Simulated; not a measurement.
# Simulated STM of Ag(100)-(2x1)-Bi surface alloy

Wanted: filled- and empty-state images of Ag(100)-(2x1)-Bi surface alloy.

Program: an electronic-structure code. Level of theory: plane-wave DFT, LDA, built-in PAW, in the first sound run; inputs show where later runs differ. Results are calculated unless marked as measured.

## (1) Starting point

The cell holds 8 atoms: 7 Ag and 1 Bi. Its edges and angles: a = 5.784 Å, b = 2.892 Å, c = 23.483 Å, α = 90.0°, β = 90.0°, γ = 90.0°. Vacuum lies along c.

## (2) Relaxation

The structure is relaxed first, because levels and dipoles at a surface follow the positions of the outer atoms.

Contents of input.yaml:

```yaml
crystal:
  lattice:
    - [5.7841334701, 0.0, 0.0]
    - [0.0, 2.8920667351, 0.0]
    - [0.0, 0.0, 23.483]
  atoms:
    - { symbol: Ag, position: [0.25, 0.5, 0.3619639739] }
    - { symbol: Ag, position: [0.75, 0.5, 0.3619639739] }
    - { symbol: Ag, position: [0.0, 0.0, 0.4490482477] }
    - { symbol: Ag, position: [0.5, 0.0, 0.4490482477] }
    - { symbol: Ag, position: [0.25, 0.5, 0.5361325214] }
    - { symbol: Ag, position: [0.75, 0.5, 0.5361325214] }
    - { symbol: Ag, position: [0.0, 0.0, 0.6232167951] }
    - { symbol: Bi, position: [0.5, 0.0, 0.6380360261] }
kpoints:
  mp_grid: { grid: [5, 10, 1] }
hamiltonian:
  xc: lda
scf:
  occupations: { method: fermi_dirac, width: 0.1 }
  convergence: { dr2_threshold: 1.0e-08 }
efield:
  axis: 3
  dipole_correction: true
  ramp_position: 0.97
  ramp_width: 0.06
relax:
  f_tol: 0.015
  max_steps: 90
  constraints: [{ sites: [0, 1, 2, 3] }]
output:
  write_potential: true
  write_density: true
  volumetric_format: npy
```

The run is started by

```console
$ dft run input.yaml --threads 4 --pin off --max-ram 6144MiB --backend cpu --events-out ev --progress --plain --runs-dir out
```

Numbers of over 12 decimals in the logs are rounded to 6 here.

The program printed:

```text
Engine: dft, x86_64-unknown-linux-gnu
Pseudopotentials: kind: paw
Pseudopotential: Ag, paw, valence charge 19, recommended cutoff 420 eV (normal), Ag.paw
Pseudopotential: Bi, paw, valence charge 15, recommended cutoff 420 eV (normal), Bi.paw
Functional definition: SPW92
  exchange = slater_x
  correlation = pw_c
Crystal: 8 atoms, lattice volume = 392.826 Å³
Basis set: ecut = 420 eV, 7669 PW (Γ)
Bands: 89, of which v1, the nominal top of the filled ones, is band 74 counted from 1 (73 counted from 0)
Symmetry: 4 space group operations
Space group: Pmm2 (ITA 25), of the structure as read, at distance tolerance 7.3e-5 Å
k-points: 18 of 50
Non-local potential: Ag, projectors of the file, l = 0: 3, l = 1: 2, l = 2: 2, l = 3: 1
Non-local potential: Bi, projectors of the file, l = 0: 2, l = 1: 2, l = 2: 2, l = 3: 2
PAW form: soft (Blöchl's): semilocal exchange-correlation on the pseudo side does not see the compensation charge
PAW frozen core: Ag, regenerated for the run's functional, and the local potential with it (the file was generated under x = pbe(κ = 0.804, μ = 0.219515), c = pbe(β = 0.066725))
PAW frozen core: Bi, regenerated for the run's functional, and the local potential with it (the file was generated under x = pbe(κ = 0.804, μ = 0.219515), c = pbe(β = 0.066725))
PAW one-centre angular grid: Ag, 590 points (default); XC on 64 Gauss nodes
PAW one-centre angular grid: Bi, 590 points (default); XC on 64 Gauss nodes
Initial density: superposition of atomic densities (neutral atoms: chi_scale 0, normalization atom), corrected by the library's trained network
Initial wavefunctions: pseudopotential atomic-orbital guess
Functional: x = slater, c = lda
SCF iter   1: F=—  HF=-64290.416160 eV  |F-HF|=—  |Δ(HF+E_count)|=         —  Δρ=7.35e-3  dr2=2.29e-1  ethr=1.77e-3  p=0.013 e·Å  D=6.17e-3 V/Å  ΔV_dip=-0.14 eV  dr2_dipole=1.41e-3  V_vac-E_F(+/−)=4.38/4.53 eV  ⟨swp⟩=8.0  Hψ=6822  notcnv=0  defer=47
efield: sawtooth ramp at fractional position 0.9700 (set: `efield.ramp_position`, or a place that a band, a saddle search or an elastic batch's reference lends), width 0.0600; the density the first Hamiltonian is built on has a dipole p = 0.013 e·Å; the dipole correction subtracts the counter field D = 6.17e-3 V/Å, which shifts the + side's vacuum level by -0.14 eV against the − side's; the planar-averaged density in the ramp window peaks in size at 2.5e-5 e/Å³
preconditioner: auto → LDOS  [metal: Δε(μ)=0.050 eV  Ē_g=10.706 eV  σ=0.100 eV  W_gap=0.12  n_scr=74 (ndim 8)  ℏωp=18.0 eV  f_vac=0.585  D(μ)=2.72/eV (n_scr^D=14)  β→1.0]
SCF iter   2: F=—  HF=-64290.461948 eV  |F-HF|=—  |Δ(HF+E_count)|=   4.58e-2  Δρ=9.90e-3  dr2=3.08e-1  ethr=1.55e-4  p=0.037 e·Å  D=1.69e-2 V/Å  ΔV_dip=-0.40 eV  dr2_dipole=1.72e-4  V_vac-E_F(+/−)=4.26/4.66 eV  ⟨swp⟩=2.1  Hψ=3409  notcnv=0  defer=93
SCF iter   3: F=—  HF=-64290.371362 eV  |F-HF|=—  |Δ(HF+E_count)|=   9.06e-2  Δρ=1.69e-3  dr2=9.73e-3  ethr=1.55e-4  p=0.033 e·Å  D=1.51e-2 V/Å  ΔV_dip=-0.35 eV  dr2_dipole=3.23e-5  V_vac-E_F(+/−)=4.24/4.59 eV  ⟨swp⟩=2.1  Hψ=2959  notcnv=0  defer=93
SCF iter   4: F=—  HF=-64290.368447 eV  |F-HF|=—  |Δ(HF+E_count)|=   2.91e-3  Δρ=3.08e-4  dr2=3.60e-4  ethr=6.57e-6  p=0.033 e·Å  D=1.52e-2 V/Å  ΔV_dip=-0.36 eV  dr2_dipole=1.30e-6  V_vac-E_F(+/−)=4.23/4.59 eV  ⟨swp⟩=2.9  Hψ=3240  notcnv=0  defer=90
SCF iter   5: F=—  HF=-64290.368350 eV  |F-HF|=—  |Δ(HF+E_count)|=   9.72e-5  Δρ=7.48e-5  dr2=2.42e-5  ethr=2.43e-7  p=0.033 e·Å  D=1.53e-2 V/Å  ΔV_dip=-0.36 eV  dr2_dipole=1.42e-7  V_vac-E_F(+/−)=4.23/4.59 eV  ⟨swp⟩=2.2  Hψ=2748  notcnv=0  defer=90
SCF iter   6: F=—  HF=-64290.368378 eV  |F-HF|=—  |Δ(HF+E_count)|=   2.75e-5  Δρ=2.78e-5  dr2=4.93e-6  ethr=1.63e-8  p=0.034 e·Å  D=1.55e-2 V/Å  ΔV_dip=-0.36 eV  dr2_dipole=7.04e-8  V_vac-E_F(+/−)=4.22/4.59 eV  ⟨swp⟩=3.0  Hψ=3101  notcnv=0  defer=90
SCF iter   7: F=—  HF=-64290.368115 eV  |F-HF|=—  |Δ(HF+E_count)|=   2.62e-4  Δρ=8.52e-6  dr2=5.39e-7  ethr=3.33e-9  p=0.034 e·Å  D=1.55e-2 V/Å  ΔV_dip=-0.36 eV  dr2_dipole=1.07e-7  V_vac-E_F(+/−)=4.22/4.59 eV  ⟨swp⟩=2.0  Hψ=2223  notcnv=0  defer=90
SCF iter   8: F=—  HF=-64290.368115 eV  |F-HF|=—  |Δ(HF+E_count)|=   3.91e-9  Δρ=3.75e-6  dr2=8.34e-8  ethr=3.64e-10  p=0.034 e·Å  D=1.56e-2 V/Å  ΔV_dip=-0.37 eV  dr2_dipole=1.68e-8  V_vac-E_F(+/−)=4.22/4.59 eV  ⟨swp⟩=2.0  Hψ=2348  notcnv=0  defer=90
SCF iter   9: F=-64290.368115 eV  HF=-64290.368115 eV  |F-HF|=1.38e-9  |Δ(HF+E_count)|=   1.69e-8  Δρ=1.34e-6  dr2=7.08e-9  ethr=6.76e-12  p=0.034 e·Å  D=1.56e-2 V/Å  ΔV_dip=-0.37 eV  dr2_dipole=1.56e-9  V_vac-E_F(+/−)=4.22/4.59 eV  ⟨swp⟩=8.7  Hψ=11969  notcnv=0
SCF 1 converged in 9 iterations: F = -64290.368115 eV  dr2 = 7.08e-9
  greatest PAW one-centre occupation: 1.002 electrons in one spin orbital (limit 2), on the Ag atom at site 2 (counted from 0), in its partial waves of l = 0
relax step   1: F+E_penalty+E_count = -64290.36811544 eV  Δ(F+E_penalty+E_count) = +0.000e0 eV  max|allowed force component| = 4.589e-1 eV/Å  Δτ_max = 0.0000 Å  (9 SCF iters, accepted)
Initial density: handed on by an earlier stage of this run
Initial wavefunctions: those handed on with the density
iter 1 solved again at ethr=5.26e-5 eV; its pass at ethr=3.10e-3 eV (dr2=7.78e-2 eV) is discarded
SCF iter   1: F=—  HF=-64290.481150 eV  |F-HF|=—  |Δ(HF+E_count)|=         —  Δρ=4.39e-3  dr2=8.11e-2  ethr=5.26e-5  p=0.034 e·Å  D=1.56e-2 V/Å  ΔV_dip=-0.37 eV  dr2_dipole=5.91e-3  V_vac-E_F(+/−)=4.19/4.55 eV  ⟨swp⟩=2.0  Hψ=6682  notcnv=0  defer=78
efield: sawtooth ramp at fractional position 0.9700 (set: `efield.ramp_position`, or a place that a band, a saddle search or an elastic batch's reference lends), width 0.0600; the density the first Hamiltonian is built on has a dipole p = 0.034 e·Å; the dipole correction subtracts the counter field D = 1.56e-2 V/Å, which shifts the + side's vacuum level by -0.37 eV against the − side's; the planar-averaged density in the ramp window peaks in size at 1.1e-6 e/Å³
preconditioner: auto → LDOS  [metal: Δε(μ)=0.053 eV  Ē_g=10.890 eV  σ=0.100 eV  W_gap=0.13  n_scr=74 (ndim 8)  ℏωp=18.0 eV  f_vac=0.592  D(μ)=2.59/eV (n_scr^D=10)  β→1.0]
SCF iter   2: F=—  HF=-64290.475525 eV  |F-HF|=—  |Δ(HF+E_count)|=   5.62e-3  Δρ=3.99e-3  dr2=8.02e-2  ethr=5.26e-5  p=0.037 e·Å  D=1.72e-2 V/Å  ΔV_dip=-0.40 eV  dr2_dipole=4.94e-3  V_vac-E_F(+/−)=4.20/4.61 eV  ⟨swp⟩=2.1  Hψ=3021  notcnv=0  defer=78
[...]
SCF iter   4: F=—  HF=-64290.461817 eV  |F-HF|=—  |Δ(HF+E_count)|=   7.89e-5  Δρ=1.76e-4  dr2=1.09e-4  ethr=2.72e-7  p=0.041 e·Å  D=1.91e-2 V/Å  ΔV_dip=-0.45 eV  dr2_dipole=3.42e-7  V_vac-E_F(+/−)=4.16/4.61 eV  ⟨swp⟩=3.0  Hψ=3243  notcnv=0  defer=84
SCF iter   5: F=—  HF=-64290.461819 eV  |F-HF|=—  |Δ(HF+E_count)|=   2.53e-6  Δρ=5.05e-5  dr2=1.05e-5  ethr=7.39e-8  p=0.041 e·Å  D=1.90e-2 V/Å  ΔV_dip=-0.45 eV  dr2_dipole=3.67e-7  V_vac-E_F(+/−)=4.16/4.61 eV  ⟨swp⟩=2.0  Hψ=2607  notcnv=0  defer=84
SCF iter   6: F=—  HF=-64290.461569 eV  |F-HF|=—  |Δ(HF+E_count)|=   2.51e-4  Δρ=1.34e-5  dr2=8.63e-7  ethr=7.08e-9  p=0.041 e·Å  D=1.91e-2 V/Å  ΔV_dip=-0.45 eV  dr2_dipole=5.99e-8  V_vac-E_F(+/−)=4.16/4.61 eV  ⟨swp⟩=2.0  Hψ=2828  notcnv=0  defer=84
SCF iter   7: F=—  HF=-64290.461569 eV  |F-HF|=—  |Δ(HF+E_count)|=   7.65e-8  Δρ=3.30e-6  dr2=5.75e-8  ethr=5.83e-10  p=0.041 e·Å  D=1.90e-2 V/Å  ΔV_dip=-0.45 eV  dr2_dipole=7.92e-9  V_vac-E_F(+/−)=4.16/4.61 eV  ⟨swp⟩=2.0  Hψ=2231  notcnv=0  defer=84
SCF iter   8: F=-64290.461569 eV  HF=-64290.461569 eV  |F-HF|=2.58e-9  |Δ(HF+E_count)|=   4.33e-8  Δρ=1.31e-6  dr2=6.54e-9  ethr=6.76e-12  p=0.041 e·Å  D=1.90e-2 V/Å  ΔV_dip=-0.45 eV  dr2_dipole=5.00e-10  V_vac-E_F(+/−)=4.16/4.61 eV  ⟨swp⟩=10.7  Hψ=11829  notcnv=0
SCF 3 converged in 8 iterations: F = -64290.461569 eV  dr2 = 6.54e-9
relax step   3: F+E_penalty+E_count = -64290.46156881 eV  Δ(F+E_penalty+E_count) = -7.832e-3 eV  max|allowed force component| = 1.959e-2 eV/Å  Δτ_max = 0.0884 Å  (8 SCF iters, accepted)
SCF iter   1: F=—  HF=-64290.461953 eV  |F-HF|=—  |Δ(HF+E_count)|=         —  Δρ=2.15e-4  dr2=1.83e-4  ethr=1.62e-6  p=0.041 e·Å  D=1.90e-2 V/Å  ΔV_dip=-0.45 eV  dr2_dipole=1.92e-5  V_vac-E_F(+/−)=4.16/4.61 eV  ⟨swp⟩=3.2  Hψ=4112  notcnv=0  defer=90
efield: sawtooth ramp at fractional position 0.9700 (set: `efield.ramp_position`, or a place that a band, a saddle search or an elastic batch's reference lends), width 0.0600; the density the first Hamiltonian is built on has a dipole p = 0.041 e·Å; the dipole correction subtracts the counter field D = 1.90e-2 V/Å, which shifts the + side's vacuum level by -0.45 eV against the − side's; the planar-averaged density in the ramp window peaks in size at 3.3e-7 e/Å³
preconditioner: auto → LDOS  [metal: Δε(μ)=0.043 eV  Ē_g=10.932 eV  σ=0.100 eV  W_gap=0.11  n_scr=74 (ndim 8)  ℏωp=18.0 eV  f_vac=0.594  D(μ)=2.52/eV (n_scr^D=8)  β→1.0]
SCF iter   2: F=—  HF=-64290.461919 eV  |F-HF|=—  |Δ(HF+E_count)|=   3.35e-5  Δρ=1.63e-4  dr2=1.64e-4  ethr=1.24e-7  p=0.041 e·Å  D=1.89e-2 V/Å  ΔV_dip=-0.44 eV  dr2_dipole=1.31e-5  V_vac-E_F(+/−)=4.16/4.61 eV  ⟨swp⟩=2.2  Hψ=3112  notcnv=0  defer=90
SCF iter   3: F=—  HF=-64290.461876 eV  |F-HF|=—  |Δ(HF+E_count)|=   4.34e-5  Δρ=3.53e-5  dr2=7.43e-6  ethr=1.11e-7  p=0.041 e·Å  D=1.89e-2 V/Å  ΔV_dip=-0.44 eV  dr2_dipole=1.35e-6  V_vac-E_F(+/−)=4.16/4.61 eV  ⟨swp⟩=2.0  Hψ=2611  notcnv=0  defer=90
SCF iter   4: F=—  HF=-64290.461629 eV  |F-HF|=—  |Δ(HF+E_count)|=   2.47e-4  Δρ=2.53e-5  dr2=2.37e-6  ethr=5.02e-9  p=0.041 e·Å  D=1.89e-2 V/Å  ΔV_dip=-0.44 eV  dr2_dipole=8.24e-9  V_vac-E_F(+/−)=4.16/4.61 eV  ⟨swp⟩=2.9  Hψ=3192  notcnv=0  defer=90
SCF iter   5: F=—  HF=-64290.461628 eV  |F-HF|=—  |Δ(HF+E_count)|=   5.47e-7  Δρ=4.00e-6  dr2=6.87e-8  ethr=1.60e-9  p=0.041 e·Å  D=1.89e-2 V/Å  ΔV_dip=-0.44 eV  dr2_dipole=1.25e-9  V_vac-E_F(+/−)=4.16/4.61 eV  ⟨swp⟩=2.0  Hψ=2808  notcnv=0  defer=90
SCF iter   6: F=-64290.461628 eV  HF=-64290.461628 eV  |F-HF|=4.00e-10  |Δ(HF+E_count)|=   5.03e-9  Δρ=1.33e-6  dr2=7.52e-9  ethr=6.76e-12  p=0.041 e·Å  D=1.89e-2 V/Å  ΔV_dip=-0.44 eV  dr2_dipole=7.00e-12  V_vac-E_F(+/−)=4.16/4.61 eV  ⟨swp⟩=10.6  Hψ=11702  notcnv=0
SCF 4 converged in 6 iterations: F = -64290.461628 eV  dr2 = 7.52e-9
relax step   4: F+E_penalty+E_count = -64290.46162814 eV  Δ(F+E_penalty+E_count) = -5.933e-5 eV  max|allowed force component| = 6.949e-3 eV/Å  Δτ_max = 0.0091 Å  (6 SCF iters, accepted)
NSCF: frozen V_eff on 18 k-points
the band table was solved once a step of the walk had ended and its energy, with any forces and stress, was formed, with the checks that follow a solve (8135 applications of the Hamiltonian). They found nothing against the state; the energy, forces and stress were not computed again (output.eigenvalues in the input reference)
WARN: The output density's exchange-correlation potential varies sharply where the density is thin. Do not read a vacuum level from v_tot or v_xc, or from such a field of the output density. On a cell that repeats whose density bears no net charge and no dipole along the vacuum's axis use v_es (v_loc + v_h of the components); under efield.dipole_correction with no amplitude use v_es + v_field, which holds any externa [...]
SCF converged after 6 iterations
Free energy (F): -64290.461628 eV
Harris-Foulkes:  -64290.461628 eV  (|F-HF|=4.00e-10)
Internal energy: -64290.376871 eV  (E = F + TS)
E sigma→0 (E₀):  -64290.419249 eV
Entropy (-TS):   -0.084757 eV (-10.595 meV/atom)
Fermi energy:    3.390336 eV
Dipole field:    D = 0.018924 V/Å  (p = 0.041083 e·Å, saw-weighted, corrected)
Work function:   Φ+ = 4.1610 eV   Φ− = 4.6054 eV
Levels:          The Fermi level and band energies are counted from a zero that moves with the ramp; work functions are not
--- Per-component energies (eV) ---
  E_band       = -3697.639307
  E_kinetic    = 3999.614047
  E_local      = -223493.243639  (includes V_loc(G=0)·N_el)
  E_nonlocal   = 1170.483672
  E_hartree    = 109797.524989
  E_xc         = -1435.442971
  E_vxc        = -1785.820991  (∫ρ·V_xc dr)
  E_paw        = -36746.883514  (= ΣΔE_a)
  E_vpaw       = -3184.566940  (= ΣTr[D̂ρ^β])
  E_aug_tail   = 0.001290  (compensation charges beyond the density's cutoff)
  E_efield     = 0.000389  (sawtooth field / dipole correction)
  E_vefield    = 0.843729  (∫n·V_field dr)
  E_ewald      = 82412.500097
  E_core_change = 5.068767  (= ΣΔE_core)
  E_smearing   = -0.084757  (= −TS)
  E_closure    = -0.000000  (closes the sum)
  Σ components = -64290.461628   (vs F -64290.461628, Δ=0.00e0)
--- Forces (eV/Å), atoms counted from 1 ---
  atom   1  Ag     0.01071143     0.00000000     0.51731366
  atom   2  Ag    -0.01071143     0.00000000     0.51731366
  atom   3  Ag     0.00000000    -0.00000000    -0.40207947
  atom   4  Ag     0.00000000    -0.00000000    -0.62218042
  atom   5  Ag    -0.00694878     0.00000000     0.00106368
  atom   6  Ag     0.00694878    -0.00000000     0.00106368
  atom   7  Ag     0.00000000    -0.00000000    -0.00655827
  atom   8  Bi     0.00000000    -0.00000000    -0.00619741
  max |Σ_I F_I| component: 2.61e-4 eV/Å
--- Band table (eV; the first three rows and the last of 18) ---
  k-point 0: bands = [... 70 lower, 0.4597, 0.8557, 1.1838, 1.4021, 2.8190, 3.4229, 3.8800, 4.0708, ... 11 higher]
  k-point 1: bands = [... 70 lower, 0.4779, 1.0922, 1.5756, 1.6676, 3.1119, 3.6810, 4.2154, 4.4228, ... 11 higher]
  k-point 2: bands = [... 70 lower, 0.4902, 1.5915, 2.2314, 2.3278, 3.8309, 4.2631, 5.0538, 5.2723, ... 11 higher]
  k-point 17: bands = [... 70 lower, 3.1295, 3.5294, 3.5349, 3.9735, 4.5621, 4.8755, 5.0208, 6.0095, ... 11 higher]
--- Relaxed structure (4 steps of the walk, 4 accepted, 0 SCFs on fresh bases) ---
  F+E_penalty+E_count = -64290.46162814 eV   max|allowed force component| = 6.949e-3 eV/Å
  atoms:
    - { symbol: Ag, position: [0.25, 0.500000, 0.3619639739] }
    - { symbol: Ag, position: [0.75, 0.500000, 0.3619639739] }
    - { symbol: Ag, position: [0.0, 0.0, 0.449048] }
    - { symbol: Ag, position: [0.5, 0.0, 0.449048] }
    - { symbol: Ag, position: [0.254882, 0.500000, 0.531566] }
    - { symbol: Ag, position: [0.745118, 0.500000, 0.531566] }
    - { symbol: Ag, position: [0.0, -5.326218086831971e-18, 0.611400] }
    - { symbol: Bi, position: [0.5, -3.0624723443000526e-18, 0.631242] }
```

The job ended after 55 s (4 threads of Intel Xeon Platinum 8259CL at 2.50GHz (Skylake/Cascade Lake), shared host; peak memory 1.2 GiB; 3.3 min of CPU time).

The steps of the relaxation:

```csv
step,energy less that of the first step (eV),largest force component (eV/Å)
1,0.0000,0.4589
2,-0.0856,0.1548
3,-0.0935,0.0196
4,-0.0935,0.0069
```

The run keeps the 4 symmetry operations that it works with, so distortions that break them were not tested.

The atoms that moved most (Å):

```csv
atom,dx,dy,dz,length
Ag7,0.000,0.000,-0.277,0.277
Bi8,0.000,0.000,-0.160,0.160
Ag5,0.028,0.000,-0.107,0.111
Ag6,-0.028,0.000,-0.107,0.111
```

Numbers from this step:

```yaml
energy_at_zero_smearing: -64290.4192 eV
work_function_upper_face: 4.161 eV
work_function_lower_face: 4.605 eV
dipole_along_the_normal: 0.04108 e·Å
step_between_the_vacuum_levels: -0.4444 eV
```

The relaxation took 4 steps and lowered the energy by 0.094 eV; the largest force on the free atoms ends at 0.0069 eV/Å.

The work function of the upper face is 4.16 eV.

[end of part 1 of 3]

[Logs are printed without paths, hosts, clocks, repeated set-up lines and the standing remarks that a program may print on its own settings, such as how far it seeks lower states.]

[Hosts, paths, dates, database ids (printed as entryN), source tags and the programs' standing remarks are cut or masked in the printed files.]
